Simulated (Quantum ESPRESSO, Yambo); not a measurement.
Planning a run of Yambo 5.3.0 on Sc2CCl2 (MXene monolayer). The input:

```
HF_and_locXC
gw0
dyson
ppa
em1d
rim_cut
rim_w
RandQpts= 3000000
RandGvec= 100 RL
CUTGeo= "slab z"
RandGvecW= 9 RL
EXXRLvcs= 74 Ry
VXCRLvcs= 296 Ry
Chimod= "HARTREE"
% BndsRnXp
 1 | 94 |
%
NGsBlkXp= 8 Ry
% LongDrXp
 1 | 1 | 0 |
%
% GbndRnge
 1 | 94 |
%
DysSolver= "n"
ExtendOut
PPAPntXp= 27.21138 eV
% QPkrange
 1 | 1 | 19 | 22 |
 5 | 5 | 19 | 22 |
%
```

```sh
OMP_NUM_THREADS=1 mpirun -n 4 yambo -F gw1.in -J gw1 -C gw1 > gw1.log
```

The stored states that it reads are on a 9×9×1 mesh. The cell holds 5 atoms: 1 C, 2 Sc and 2 Cl. Cell: a = 3.446 Å, b = 3.446 Å, c = 18.000 Å, α = 90.0°, β = 90.0°, γ = 120.0°. Vacuum lies along c.

**Question.** Estimate wall time and host memory on 4 MPI ranks of Arm Neoverse V1, shared host.

It took 9.5 min; on shared hardware allow 4.8 min to 19 min. Peak host memory was 4.1 GiB.

The screening grows as filled bands × empty bands × pairs of k points, times the square of the screening basis for the matrix.

[Paths, hosts, dates, memory and timing lines, banners, echoed tables and standing remarks are left out of the program output.]

[Logs are printed without paths, hosts, clocks, repeated set-up lines and the standing remarks that a program may print on its own settings, such as how far it seeks lower states.]

[Runs of the session that timed out or met a known fault of the program may be left out.]

[Hosts, paths, dates, database ids (printed as entryN), source tags and the programs' standing remarks are cut or masked in the printed files.]

[This study's Quantum ESPRESSO runs used version 7.5.]
